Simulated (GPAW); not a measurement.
## W2C(OH)2 MXene monolayer: dipole along the normal against field, fitted and tested on a withheld row

System: W2C(OH)2 MXene monolayer, 2 H, 2 O, 2 W and 1 C in the cell. Cell as run: a = 3.286, b = 3.286, c = 24.488 Å, angles 90.0, 90.0, 120.0°, 7 atoms. From the study “Screening of a field by W2C(OH)2 MXene monolayer”.

Method: GPAW, PAW setups; layer in a repeated cell with vacuum, relaxation of atoms and in-plane cell; induced dipole against applied field (GPAW 26.7.0). Settings shared by all rows: cutoff 500 eV. The layer's cell and atoms come from the relaxation; spin-orbit coupling and temperature are left out.

Results; the value marked ? is withheld:

```tsv
field (V/Å)	dipole along the normal (e·Å)
-0.2	-0.1253
-0.1	-0.0625
-0.05	-0.0313
0	-0.0006
0.05	0.0313
0.1	0.0625
0.2	?
0.3	0.1892
```

Fit the rows given and predict the dipole along the normal at field = 0.2 V/Å.

**Law.** In a weak field the induced dipole is proportional to the field, so the points should lie on a straight line whose intercept is the permanent dipole. In symbols, p = c0 + c1 F, with dipole along the normal in e·Å.

**Fit.** Least squares on 7 rows: the means are 0.0142857 for F and 0.00904286 for the value; the sums about the means are Sxx = 0.153571 and Sxy = 0.0965457. So c1 = Sxy/Sxx = 0.62867 and c0 = 0.00904286 − c1 × 0.0142857 = 6.1860e-5.

```tsv
field (V/Å)	computed	fit	computed − fit
-0.2	-0.1253	-0.12567	0.00037
-0.1	-0.0625	-0.06281	0.00031
-0.05	-0.0313	-0.03137	0.00007
0	-0.0006	0.00006	-0.00066
0.05	0.0313	0.03150	-0.00020
0.1	0.0625	0.06293	-0.00043
0.3	0.1892	0.18866	0.00054
```

The slope, 0.629 e Å²/V, is the response of the cell; times 14.40 eV Å it is a polarisability volume α of 9.05 Å³. Over the cell's area of 9.352 Å², 4πα/A = 12.2 Å, which in a slab model is d (1 − 1/ε).

**Prediction.** At field = 0.2 V/Å the law predicts 0.12580 e·Å. The computed value is 0.1253 e·Å, 0.00050 below the prediction (0.4 % of it). The row lies between fitted rows, so this is an interpolation. The miss is about equal to the rms residual of the fit, 0.00041.

Wall times in the study that this comes from, which may hold more runs than are used here (GPAW, whole script, PBE, H2W2CO2, 7 atoms, k-mesh 12×12, cutoff 500 eV): 8 runs, 58 s to 3.8 min each, on 1 thread of Intel Xeon 6975P-C (Granite Rapids), shared host.

[Logs are printed without paths, hosts, clocks, repeated set-up lines and the standing remarks that a program may print on its own settings, such as how far it seeks lower states.]

[Hosts, paths, dates, database ids (printed as entryN), source tags and the programs' standing remarks are cut or masked in the printed files.]
